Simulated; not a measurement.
# Metal on semiconductor: SiC/AlN/TiC

Wanted: barrier heights, local density of states and T(E) for SiC/AlN/TiC. The semiconductor is SiC zinc blende(111), undoped, with its far face capped by hydrogen, and the metal is TiC rock salt(111), with AlN wurtzite(0001) between them (whole bilayers). After relaxation the nearest pair at the metal is C–N at 2.32 Å, along the normal. The common net has a side of 3.097 Å, which strains the semiconductor by +0.0 %, the layer between by -1.1 % and the metal by +1.1 %, against typed lattice constants near PBE's. The first steps treat the bulk crystals alone.

Calculated with an electronic-structure code; PBE DFT, plane waves, PAW files, in the first sound run; inputs show where later runs differ.

### 1. The structure

The structure is cubic, space group F-43m (No. 216). Conventional cell: a = 4.380 Å, b = 4.380 Å, c = 4.380 Å, α = 90.00°, β = 90.00°, γ = 90.00°. Nearest to Si lie 4 C at 1.90 Å. C has 4 Si at 1.90 Å nearest. Farther neighbours are not listed.

### 2. The strained electrode, electrode SiC zinc blende(111)

The electrode is held to the junction's net and relaxed along the normal; its spacing is used for the ideal lead layers.

File input.yaml:

```yaml
crystal:
  lattice:
    - [3.097, 0.0, 0.0]
    - [-1.5485, 2.6820806755, 0.0]
    - [0.0, 0.0, 7.5866014998]
  atoms:
    - { symbol: Si, position: [0.0, 0.0, 0.0] }
    - { symbol: C, position: [0.0, 0.0, 0.25] }
    - { symbol: Si, position: [0.3333333333, 0.6666666667, 0.3333333333] }
    - { symbol: C, position: [0.3333333333, 0.6666666667, 0.5833333333] }
    - { symbol: Si, position: [0.6666666667, 0.3333333333, 0.6666666667] }
    - { symbol: C, position: [0.6666666667, 0.3333333333, 0.9166666667] }
kpoints:
  mp_grid: { grid: [12, 12, 4] }
scf:
  occupations: { method: fermi_dirac, width: 0.1 }
  max_iter: 150
hamiltonian:
  xc: pbe
relax:
  f_tol: 0.01
  max_steps: 40
  cell: { fix: [a, b, angles] }
```

Launch:

```bash
dft run input.yaml --threads 4 --pin off --max-ram 12288MiB --backend cpu --events-out ev --progress --plain --runs-dir out
```

Numbers of over 12 decimals in the logs are rounded to 6 here.

The log of the run:

```text
Engine: dft, x86_64-unknown-linux-gnu
Pseudopotentials: kind: paw
Pseudopotential: Si, paw, valence charge 4, recommended cutoff 420 eV (normal), Si.paw
Pseudopotential: C, paw, valence charge 4, recommended cutoff 420 eV (normal), C.paw
Functional definition: PBE
  parameter kappa = 0.804
  parameter beta = 0.066725
  exchange = pbe_x(kappa = kappa, mu = beta*pi^2/3)
  correlation = pbe_c(beta = beta)
Crystal: 6 atoms, lattice volume = 63.017 Å³
Basis set: ecut = 420 eV, 1225 PW (Γ), exchange–correlation on 48×48×108 points (8 copies of the dense FFT grid, shifted against one another)
Bands: 18, of which v1, the nominal top of the filled ones, is band 12 counted from 1 (11 counted from 0)
Symmetry: 18 space group operations
Space group: R3m (ITA 160), of the structure as read, at distance tolerance 4.0e-5 Å
k-points: 69 of 576 (time reversal used)
Non-local potential: Si, projectors of the file, l = 0: 2, l = 1: 2, l = 2: 2
Non-local potential: C, projectors of the file, l = 0: 2, l = 1: 2, l = 2: 1
PAW form: soft (Blöchl's): semilocal exchange-correlation on the pseudo side does not see the compensation charge
PAW one-centre angular grid: Si, 110 points (default); XC on 64 Gauss nodes
PAW one-centre angular grid: C, 110 points (default); XC on 64 Gauss nodes
Initial density: superposition of atomic densities (neutral atoms: chi_scale 0, normalization atom), corrected by the library's trained network
Initial wavefunctions: pseudopotential atomic-orbital guess
Functional: x = pbe(κ = 0.804, μ = 0.219515), c = pbe(β = 0.066725)
SCF iter   1: F=—  HF=-2661.480582 eV  |F-HF|=—  |Δ(HF+E_count)|=         —  Δρ=2.38e-3  dr2=3.80e-3  ethr=1.77e-3  ⟨swp⟩=5.7  Hψ=7146  notcnv=0
preconditioner: auto → none  [insulator: Δε(μ)=1.348 eV  Ē_g=11.854 eV  σ=0.100 eV  W_gap=1.00  n_scr=4 (ndim 8)  ℏωp=22.9 eV  f_vac=0.000  D(μ)=0.00/eV (n_scr^D=0)  ε∞_Penn≈4.7]
SCF iter   2: F=—  HF=-2661.480515 eV  |F-HF|=—  |Δ(HF+E_count)|=   6.75e-5  Δρ=5.54e-4  dr2=5.85e-5  ethr=1.58e-5  ⟨swp⟩=2.3  Hψ=2588  notcnv=0
SCF iter   3: F=—  HF=-2661.480679 eV  |F-HF|=—  |Δ(HF+E_count)|=   1.64e-4  Δρ=2.58e-4  dr2=1.20e-5  ethr=2.44e-7  ⟨swp⟩=2.8  Hψ=1980  notcnv=0
iter 4 did not close the SCF: its close was put off for the readings that it lacked (scf_convergence_deferred on its scf_iter line)
SCF iter   4: F=-2661.480725 eV  HF=-2661.480725 eV  |F-HF|=1.88e-7  |Δ(HF+E_count)|=   4.61e-5  Δρ=1.36e-5  dr2=5.17e-8  ethr=5.01e-8  ⟨swp⟩=2.0  Hψ=1946  notcnv=0
iter 5 did not close the SCF: its close was put off for the readings that it lacked (scf_convergence_deferred on its scf_iter line)
SCF iter   5: F=-2661.480725 eV  HF=-2661.480725 eV  |F-HF|=7.41e-10  |Δ(HF+E_count)|=   2.12e-7  Δρ=1.49e-6  dr2=9.24e-10  ethr=2.16e-10  ⟨swp⟩=2.0  Hψ=1968  notcnv=0
SCF iter   6: F=-2661.480725 eV  HF=-2661.480725 eV  |F-HF|=2.86e-11  |Δ(HF+E_count)|=  8.76e-10  Δρ=2.40e-7  dr2=2.15e-11  ethr=3.85e-12  ⟨swp⟩=1.4  Hψ=3466  notcnv=0
SCF 1 converged in 6 iterations: F = -2661.480725 eV  dr2 = 2.15e-11
  greatest PAW one-centre occupation: 0.643 electrons in one spin orbital (limit 2), on the C atom at site 5 (counted from 0), in its partial waves of l = 0
relax step   1: F+E_penalty+E_count = -2661.48072521 eV  Δ(F+E_penalty+E_count) = +0.000e0 eV  max|allowed force component| = 6.019e-4 eV/Å  Δτ_max = 0.0000 Å  P = -0.028 GPa  Ω = 63.017 Å³  fix = [a, b, alpha, beta, gamma]  reactions: a -0.015, b -0.015 GPa  (6 SCF iters, dr2 threshold 1.00e-7 eV, accepted)
Crystal: 6 atoms, lattice volume = 63.013 Å³
Initial density: handed on by an earlier stage of this run
Initial wavefunctions: those handed on with the density
iter 1 solved again at ethr=1.37e-9 eV; its pass at ethr=3.10e-3 eV (dr2=3.29e-7 eV) is discarded
SCF iter   1: F=—  HF=-2661.480711 eV  |F-HF|=—  |Δ(HF+E_count)|=         —  Δρ=2.20e-5  dr2=3.34e-7  ethr=1.37e-9  ⟨swp⟩=2.6  Hψ=6856  notcnv=0
preconditioner: auto → none  [insulator: Δε(μ)=1.373 eV  Ē_g=11.864 eV  σ=0.100 eV  W_gap=1.00  n_scr=4 (ndim 8)  ℏωp=22.9 eV  f_vac=0.000  D(μ)=0.00/eV (n_scr^D=0)  ε∞_Penn≈4.7]
SCF iter   2: F=—  HF=-2661.480735 eV  |F-HF|=—  |Δ(HF+E_count)|=   2.39e-5  Δρ=5.92e-6  dr2=1.73e-8  ethr=1.37e-9  ⟨swp⟩=2.0  Hψ=2070  notcnv=0
iter 3 did not close the SCF: its close was put off for the readings that it lacked (scf_convergence_deferred on its scf_iter line)
SCF iter   3: F=-2661.480735 eV  HF=-2661.480735 eV  |F-HF|=8.55e-11  |Δ(HF+E_count)|=   4.46e-9  Δρ=1.91e-6  dr2=1.29e-9  ethr=7.19e-11  ⟨swp⟩=2.1  Hψ=2056  notcnv=0
iter 4 did not close the SCF: its close was put off for the readings that it lacked (scf_convergence_deferred on its scf_iter line)
SCF iter   4: F=-2661.480735 eV  HF=-2661.480735 eV  |F-HF|=1.64e-11  |Δ(HF+E_count)|=  4.00e-11  Δρ=3.09e-7  dr2=2.37e-11  ethr=5.39e-12  ⟨swp⟩=2.0  Hψ=2072  notcnv=0
iter 5 did not close the SCF: its close was put off for the readings that it lacked (scf_convergence_deferred on its scf_iter line)
SCF iter   5: F=-2661.480735 eV  HF=-2661.480735 eV  |F-HF|=9.09e-13  |Δ(HF+E_count)|=  1.96e-11  Δρ=2.92e-8  dr2=3.28e-13  ethr=1.00e-12  ⟨swp⟩=1.0  Hψ=1242  notcnv=0
iter 6 did not close the SCF: its close was put off for the readings that it lacked (scf_convergence_deferred on its scf_iter line)
SCF iter   6: F=-2661.480735 eV  HF=-2661.480735 eV  |F-HF|=1.36e-12  |Δ(HF+E_count)|=  1.36e-12  Δρ=5.76e-9  dr2=1.10e-14  ethr=1.00e-12  ⟨swp⟩=1.0  Hψ=1242  notcnv=0
SCF iter   7: F=-2661.480735 eV  HF=-2661.480735 eV  |F-HF|=9.09e-13  |Δ(HF+E_count)|=  4.55e-13  Δρ=1.24e-9  dr2=7.61e-16  ethr=1.00e-12  ⟨swp⟩=1.0  Hψ=2760  notcnv=0
SCF 2 converged in 7 iterations: F = -2661.480735 eV  dr2 = 7.61e-16
relax step   2: F+E_penalty+E_count = -2661.48073472 eV  Δ(F+E_penalty+E_count) = -9.504e-6 eV  max|allowed force component| = 1.022e-3 eV/Å  Δτ_max = 0.0000 Å  P = -0.011 GPa  Ω = 63.013 Å³  energy of the carried Pulay correction = +8.637e-6 eV  fix = [a, b, alpha, beta, gamma]  reactions: a -0.010, b -0.010 GPa  (7 SCF iters, dr2 threshold 7.10e-9 eV, accepted)
Initial wavefunctions: pseudopotential atomic-orbital guess (no wavefunctions were taken with the density)
iter 1 solved again at ethr=7.88e-8 eV; its pass at ethr=3.10e-3 eV (dr2=1.89e-5 eV) is discarded
SCF iter   1: F=—  HF=-2661.480711 eV  |F-HF|=—  |Δ(HF+E_count)|=         —  Δρ=4.10e-6  dr2=4.73e-9  ethr=7.88e-8  ⟨swp⟩=3.0  Hψ=10492  notcnv=0
eigensolver tolerance schedule: the retry pair's looser diagonalisation over-reported the residual by 3999.72 of it (diagonalisation noise at 0.11 of the residual, at the tolerance the schedule requests for it); recorded, not acted on — ethr = c·dr2/N_el stays at c = 1.0e-1
SCF iter   2: F=—  HF=-2661.480735 eV  |F-HF|=—  |Δ(HF+E_count)|=   2.39e-5  Δρ=2.24e-6  dr2=1.79e-9  ethr=1.97e-11  ⟨swp⟩=3.0  Hψ=2814  notcnv=0
SCF iter   3: F=—  HF=-2661.480735 eV  |F-HF|=—  |Δ(HF+E_count)|=  2.12e-10  Δρ=1.44e-6  dr2=6.54e-10  ethr=7.44e-12  ⟨swp⟩=1.0  Hψ=1242  notcnv=0
SCF iter   4: F=—  HF=-2661.480735 eV  |F-HF|=—  |Δ(HF+E_count)|=  4.32e-11  Δρ=9.20e-7  dr2=2.44e-10  ethr=2.72e-12  ⟨swp⟩=1.0  Hψ=1242  notcnv=0
SCF iter   5: F=—  HF=-2661.480735 eV  |F-HF|=—  |Δ(HF+E_count)|=  3.18e-12  Δρ=7.00e-7  dr2=1.37e-10  ethr=1.02e-12  ⟨swp⟩=1.0  Hψ=1242  notcnv=0
SCF iter   6: F=—  HF=-2661.480735 eV  |F-HF|=—  |Δ(HF+E_count)|=  1.36e-12  Δρ=5.38e-7  dr2=8.15e-11  ethr=1.00e-12  ⟨swp⟩=1.0  Hψ=1242  notcnv=0
iter 7 did not close the SCF: its close was put off for the readings that it lacked (scf_convergence_deferred on its scf_iter line)
SCF iter   7: F=-2661.480735 eV  HF=-2661.480735 eV  |F-HF|=3.18e-12  |Δ(HF+E_count)|=  1.82e-12  Δρ=2.87e-7  dr2=2.32e-11  ethr=1.00e-12  ⟨swp⟩=1.0  Hψ=1242  notcnv=0
iter 8 did not close the SCF: its close was put off for the readings that it lacked (scf_convergence_deferred on its scf_iter line)
SCF iter   8: F=-2661.480735 eV  HF=-2661.480735 eV  |F-HF|=1.36e-12  |Δ(HF+E_count)|=  9.09e-13  Δρ=1.05e-7  dr2=3.07e-12  ethr=1.00e-12  ⟨swp⟩=1.0  Hψ=1242  notcnv=0
iter 9 did not close the SCF: its close was put off for the readings that it lacked (scf_convergence_deferred on its scf_iter line)
SCF iter   9: F=-2661.480735 eV  HF=-2661.480735 eV  |F-HF|=9.09e-13  |Δ(HF+E_count)|=  9.09e-13  Δρ=3.65e-8  dr2=3.66e-13  ethr=1.00e-12  ⟨swp⟩=1.0  Hψ=1242  notcnv=0
iter 10 did not close the SCF: its close was put off for the readings that it lacked (scf_convergence_deferred on its scf_iter line)
SCF iter  10: F=-2661.480735 eV  HF=-2661.480735 eV  |F-HF|=1.82e-12  |Δ(HF+E_count)|=  1.82e-12  Δρ=3.81e-10  dr2=8.70e-17  ethr=1.00e-12  ⟨swp⟩=1.0  Hψ=1242  notcnv=0
SCF iter  11: F=-2661.480735 eV  HF=-2661.480735 eV  |F-HF|=2.27e-12  |Δ(HF+E_count)|=  2.73e-12  Δρ=4.02e-10  dr2=8.27e-17  ethr=1.00e-12  ⟨swp⟩=1.0  Hψ=2766  notcnv=0
SCF 3 converged in 11 iterations: F = -2661.480735 eV  dr2 = 8.27e-17
relax step   3: F+E_penalty+E_count = -2661.48073472 eV  Δ(F+E_penalty+E_count) = -4.547e-13 eV  max|allowed force component| = 1.022e-3 eV/Å  Δτ_max = 0.0000 Å  P = -0.012 GPa  Ω = 63.013 Å³  fix = [a, b, alpha, beta, gamma]  reactions: a -0.011, b -0.011 GPa  stress off target by 1.37e-2 GPa on what of the cell is left free  SCF on the basis re-selected at this cell (its energy is not comparable with the rows above)  (11 SCF iters)
basis re-selected at this cell: Δ(F+E_penalty+E_count) = -4.547e-13 eV, ΔP = -0.000 GPa vs the last step (what re-selecting the basis moved, of the pressure what is left beyond the Pulay correction that the steps carried, after the strain that the cell walked since its last selection, with what the two solves' SCF thresholds leave and, on support functions, any second-order correction that the steps lacked; it is no  [...]
SCF converged after 11 iterations
Free energy (F): -2661.480735 eV
Harris-Foulkes:  -2661.480735 eV  (|F-HF|=2.27e-12)
Internal energy: -2661.480680 eV  (E = F + TS)
E sigma→0 (E₀):  -2661.480708 eV
Entropy (-TS):   -0.000054 eV (-0.009 meV/atom)
Fermi energy:    10.071551 eV
--- Per-component energies (eV) ---
  E_band       = 82.509951
  E_kinetic    = 404.742827
  E_local      = -315.956988  (includes V_loc(G=0)·N_el)
  E_nonlocal   = 154.990211
  E_hartree    = 96.611039
  E_xc         = -315.708293
  E_vxc        = -327.066085  (∫ρ·V_xc dr)
  E_paw        = -1836.062422  (= ΣΔE_a)
  E_vpaw       = -27.422126  (= ΣTr[D̂ρ^β])
  E_aug_tail   = 0.000034  (compensation charges beyond the density's cutoff)
  E_ewald      = -850.097088
  E_smearing   = -0.000054  (= −TS)
  E_closure    = -0.000000  (closes the sum)
  Σ components = -2661.480735   (vs F -2661.480735, Δ=0.00e0)
--- Forces (eV/Å), atoms counted from 1 ---
  atom   1  Si    -0.00000000    -0.00000000     0.00102225
  atom   2  C      0.00000000     0.00000000    -0.00102213
  atom   3  Si     0.00000000    -0.00000000     0.00102225
  atom   4  C      0.00000000     0.00000000    -0.00102213
  atom   5  Si    -0.00000000    -0.00000000     0.00102225
  atom   6  C      0.00000000     0.00000000    -0.00102213
  max |Σ_I F_I| component: 3.53e-7 eV/Å
--- Stress (GPa, compression-positive) ---
       -0.010601      -0.000000       0.000000
       -0.000000      -0.010601       0.000000
        0.000000       0.000000      -0.013740
  P = ⅓ Tr σ = -0.0116 GPa (-0.116 kbar)
--- Relaxed structure (2 steps of the walk, 2 accepted, 1 SCFs on fresh bases) ---
  F+E_penalty+E_count = -2661.48073472 eV   max|allowed force component| = 1.022e-3 eV/Å   (the final SCF, on the basis selected at the relaxed cell)
  cell:  # Å, volume = 63.0125 Å³
    - [3.097000, 0, 0]
    - [-1.548500, 2.682081, 0]
    - [0, 0, 7.586017]
  atoms:
    - { symbol: Si, position: [0, 0, -3.8737420140314935e-6] }
    - { symbol: C, position: [0, 0, 0.250004] }
    - { symbol: Si, position: [0.333333, 0.666667, 0.333329] }
    - { symbol: C, position: [0.333333, 0.666667, 0.583337] }
    - { symbol: Si, position: [0.666667, 0.333333, 0.666663] }
    - { symbol: C, position: [0.666667, 0.333333, 0.916671] }
```

The job ended after 3.2 s (4 threads of Intel Xeon Platinum 8559C (Emerald Rapids), shared host; peak memory 0.47 GiB).

Little changed from the start: no atom moved by 0.005 Å and no cell edge by 0.1 %.

Numbers from this step:

* free energy: -2661.4807 eV
* Fermi energy: 10.07 eV
* pressure: -0.01165 GPa

### 3. Layer spacing of the electrode, electrode TiC rock salt(111)

System of this step: TiC. The structure is trigonal, space group R-3m (No. 166). The conventional cell has a = 3.097 Å, b = 3.097 Å, c = 7.439 Å, α = 90.00°, β = 90.00°, γ = 120.00°. Ti has 6 C at 2.18 Å nearest. C has 6 Ti at 2.18 Å nearest. Farther neighbours are not listed.

The electrode is held to the junction's net and relaxed along the normal; its spacing is used for the ideal lead layers.

input.yaml, the sections that differ from step 2:

```yaml
crystal:
  lattice:
    - [3.097, 0.0, 0.0]
    - [-1.5485, 2.6820806755, 0.0]
    - [0.0, 0.0, 7.4393771811]
  atoms:
    - { symbol: Ti, position: [0.0, 0.0, 0.0] }
    - { symbol: C, position: [0.3333333333, 0.6666666667, 0.1666666667] }
    - { symbol: Ti, position: [0.6666666667, 0.3333333333, 0.3333333333] }
    - { symbol: C, position: [0.0, 0.0, 0.5] }
    - { symbol: Ti, position: [0.3333333333, 0.6666666667, 0.6666666667] }
    - { symbol: C, position: [0.6666666667, 0.3333333333, 0.8333333333] }
# kpoints, scf, hamiltonian, relax: as in step 2
```

The log of the run:

```text
[...]
Crystal: 6 atoms, lattice volume = 61.794 Å³
Basis set: ecut = 420 eV, 1213 PW (Γ), exchange–correlation on 48×48×100 points (8 copies of the dense FFT grid, shifted against one another)
Bands: 30, of which v1, the nominal top of the filled ones, is band 24 counted from 1 (23 counted from 0)
Symmetry: 36 space group operations
[...]
k-points: 69 of 576
[...]
SCF iter   1: F=—  HF=-8256.808496 eV  |F-HF|=—  |Δ(HF+E_count)|=         —  Δρ=3.70e-3  dr2=5.68e-3  ethr=1.77e-3  ⟨swp⟩=4.0  Hψ=7788  notcnv=0
[...]
SCF iter   6: F=-8256.807477 eV  HF=-8256.807477 eV  |F-HF|=1.93e-9  |Δ(HF+E_count)|=   3.77e-9  Δρ=7.69e-6  dr2=2.36e-8  ethr=2.08e-10  ⟨swp⟩=4.0  Hψ=6134  notcnv=0
SCF 1 converged in 6 iterations: F = -8256.807477 eV  dr2 = 2.36e-8
[...]
relax step   1: F+E_penalty+E_count = -8256.80747747 eV  Δ(F+E_penalty+E_count) = +0.000e0 eV  max|allowed force component| = 5.917e-26 eV/Å  Δτ_max = 0.0000 Å  P = -3.075 GPa  Ω = 61.794 Å³  fix = [a, b, alpha, beta, gamma]  reactions: a -5.191, b -5.191 GPa  (6 SCF iters, dr2 threshold 1.00e-7 eV, accepted)
Crystal: 6 atoms, lattice volume = 61.998 Å³
[...]
SCF iter   4: F=-8256.807657 eV  HF=-8256.807657 eV  |F-HF|=1.47e-7  |Δ(HF+E_count)|=   8.55e-7  Δρ=2.99e-5  dr2=4.21e-7  ethr=1.25e-9  ⟨swp⟩=3.0  Hψ=7256  notcnv=0
SCF 2 converged in 4 iterations: F = -8256.807657 eV  dr2 = 4.21e-7
relax step   2: F+E_penalty+E_count = -8256.80765689 eV  Δ(F+E_penalty+E_count) = -1.794e-4 eV  max|allowed force component| = 1.104e-25 eV/Å  Δτ_max = 0.0000 Å  P = -3.861 GPa  Ω = 61.998 Å³  energy of the carried Pulay correction = -3.352e-4 eV  fix = [a, b, alpha, beta, gamma]  reactions: a -5.620, b -5.620 GPa  (4 SCF iters, dr2 threshold 6.00e-7 eV, accepted)
Crystal: 6 atoms, lattice volume = 61.952 Å³
[...]
SCF iter   3: F=-8256.807784 eV  HF=-8256.807784 eV  |F-HF|=3.26e-8  |Δ(HF+E_count)|=   1.52e-7  Δρ=2.23e-5  dr2=1.60e-7  ethr=6.14e-10  ⟨swp⟩=4.0  Hψ=6231  notcnv=0
SCF 3 converged in 3 iterations: F = -8256.807784 eV  dr2 = 1.60e-7
relax step   3: F+E_penalty+E_count = -8256.80778402 eV  Δ(F+E_penalty+E_count) = -1.271e-4 eV  max|allowed force component| = 1.174e-25 eV/Å  Δτ_max = 0.0000 Å  P = -3.683 GPa  Ω = 61.952 Å³  energy of the carried Pulay correction = -2.586e-4 eV  fix = [a, b, alpha, beta, gamma]  reactions: a -5.523, b -5.523 GPa  (3 SCF iters, dr2 threshold 2.95e-7 eV, accepted)
[...]
SCF iter   5: F=-8256.808040 eV  HF=-8256.808040 eV  |F-HF|=1.27e-11  |Δ(HF+E_count)|=  4.55e-11  Δρ=2.56e-7  dr2=3.65e-11  ethr=1.00e-12  ⟨swp⟩=4.0  Hψ=6459  notcnv=0
SCF 4 converged in 5 iterations: F = -8256.808040 eV  dr2 = 3.65e-11
relax step   4: F+E_penalty+E_count = -8256.80804003 eV  Δ(F+E_penalty+E_count) = -2.560e-4 eV  max|allowed force component| = 6.763e-26 eV/Å  Δτ_max = 0.0000 Å  P = -3.678 GPa  Ω = 61.952 Å³  fix = [a, b, alpha, beta, gamma]  reactions: a -5.521, b -5.521 GPa  stress off target by 7.76e-3 GPa on what of the cell is left free  SCF on the basis re-selected at this cell (its energy is not comparable with the rows above)  (5 SCF iters)
[...]
SCF converged after 5 iterations
Free energy (F): -8256.808040 eV
[...]
Internal energy: -8256.777541 eV  (E = F + TS)
E sigma→0 (E₀):  -8256.792790 eV
Entropy (-TS):   -0.030499 eV (-5.083 meV/atom)
Fermi energy:    14.437172 eV
[...]
--- Stress (GPa, compression-positive) ---
       -5.520567       0.000000       0.000000
        0.000000      -5.520567      -0.000000
        0.000000      -0.000000       0.007763
  P = ⅓ Tr σ = -3.6778 GPa (-36.778 kbar)
--- Relaxed structure (3 steps of the walk, 3 accepted, 1 SCFs on fresh bases) ---
[...]
cell:  # Å, volume = 61.9516 Å³
    - [3.097000, 0, 0]
    - [-1.548500, 2.682081, 0]
    - [0, 0, 7.458290]
  atoms:
    - { symbol: Ti, position: [0, 0, 0] }
    - { symbol: C, position: [0.333333, 0.666667, 0.166667] }
    - { symbol: Ti, position: [0.666667, 0.333333, 0.333333] }
    - { symbol: C, position: [0, 0, 0.500000] }
    - { symbol: Ti, position: [0.333333, 0.666667, 0.666667] }
    - { symbol: C, position: [0.666667, 0.333333, 0.833333] }
```

The job ended after 3.2 s (4 threads; peak memory 0.48 GiB).

Relaxation path:

| step | energy less that of the first step (eV) | largest force component (eV/Å) | pressure (GPa) | volume (Å³) |
| --- | --- | --- | --- | --- |
| 1 | 0.0000 | 0.0000 | -3.08 | 61.79 |
| 2 | -0.0002 | 0.0000 | -3.86 | 62.00 |
| 3 | -0.0003 | 0.0000 | -3.68 | 61.95 |
| 4* | -0.0006 | 0.0000 | -3.68 | 61.95 |

Relaxation steps marked * repeat the geometry before them on a plane-wave basis chosen anew for their cell, so energy and pressure can jump there.

The run keeps the 36 symmetry operations that it works with, so distortions that break them were not tested.

```csv
"conventional cell, symmetrised",before,after,change
a (Å),3.097,3.097,-0.0 %
b (Å),3.097,3.097,-0.0 %
c (Å),7.439,7.458,+0.3 %
volume (Å³/atom),10.30,10.33,+0.3 %
```

The relaxed structure:

```xyz
6
Lattice="3.0970 0.0000 0.0000 -1.5485 2.6821 0.0000 0.0000 0.0000 7.4583" Properties=species:S:1:pos:R:3 pbc="T T T"
Ti    0.0000    0.0000    0.0000
C     0.0000    1.7881    1.2430
Ti    1.5485    0.8940    2.4861
C     0.0000    0.0000    3.7291
Ti    0.0000    1.7881    4.9722
C     1.5485    0.8940    6.2152
```

Numbers from this step:

| Property | Result |
| --- | --- |
| free energy | -8256.8080 eV |
| Fermi energy | 14.44 eV |
| pressure | -3.678 GPa |

The cell grew by 0.3 % in volume.

[end of part 1 of 4]

[Logs are printed without paths, hosts, clocks, repeated set-up lines and the standing remarks that a program may print on its own settings, such as how far it seeks lower states.]

[Hosts, paths, dates, database ids (printed as entryN), source tags and the programs' standing remarks are cut or masked in the printed files.]
